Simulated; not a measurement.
Computed results, one entry a study.

**3-layer bismuthene (AB) in a perpendicular field**

The cell holds 6 atoms: 6 Bi. Cell: a = 4.363 Å, b = 4.363 Å, c = 29.140 Å, α = 90.0°, β = 90.0°, γ = 120.0°. Regions: layer 1: bismuthene, 2 atoms (2 Bi); layer 2: bismuthene, 2 atoms (2 Bi); layer 3: bismuthene, 2 atoms (2 Bi). Vacuum lies along c.

```xyz
6
Lattice="4.3627 0.0000 0.0000 -2.1814 3.7782 0.0000 0.0000 0.0000 29.1399" Properties=species:S:1:pos:R:3
Bi    2.1814    1.2594    9.0000
Bi    0.0000    2.5188   10.7061
Bi    0.0000    0.0000   13.1786
Bi    2.1814    1.2594   14.8821
Bi    2.1814    1.2594   18.4305
Bi    0.0000    2.5188   20.1399
```

```yaml
method: plane-wave DFT, PBE-D4, built-in PAW (set soft_1); PAW set soft_1 (and 3 further levels or steps)
program: unnamed code
settings_of_one_run: cutoff 420 eV, 12×12×1 k-mesh, smearing width 0.05 eV, 3 layers, stack 3-layer bismuthene (AB), PAW set soft 1
cost: 11 runs, 7.5 min in all on 4 threads of Arm Neoverse V2, shared host (the runs of this entry)
notes: The program’s warnings: xc potential rough in thin density. There is no gap over 0.03 eV, with or without the field. Spin-orbit coupling is left out, which matters for the bands of elements this heavy.
gap_without_field: none
work_function_upper_face: 3.74 eV
step_between_the_vacuum_levels: -0.0483 eV
equivalent_conductor_thickness_atoms_held: 13.9 Å
equivalent_conductor_thickness_atoms_relaxed: 13.9 Å
```

The induced dipole equals that of a perfect conductor 13.93 Å thick, while the outer atoms lie 11.14 Å apart. The two faces differ: the vacuum level above lies 0.05 eV lower than the one below.

[Logs are printed without paths, hosts, clocks, repeated set-up lines and the standing remarks that a program may print on its own settings, such as how far it seeks lower states.]

[Hosts, paths, dates, database ids (printed as entryN), source tags and the programs' standing remarks are cut or masked in the printed files.]

[Maps of the electrostatic potential energy from the program leave out the sawtooth potential of an applied field or a dipole correction, so their vacuum need not be flat; planar profiles and work functions include it.]
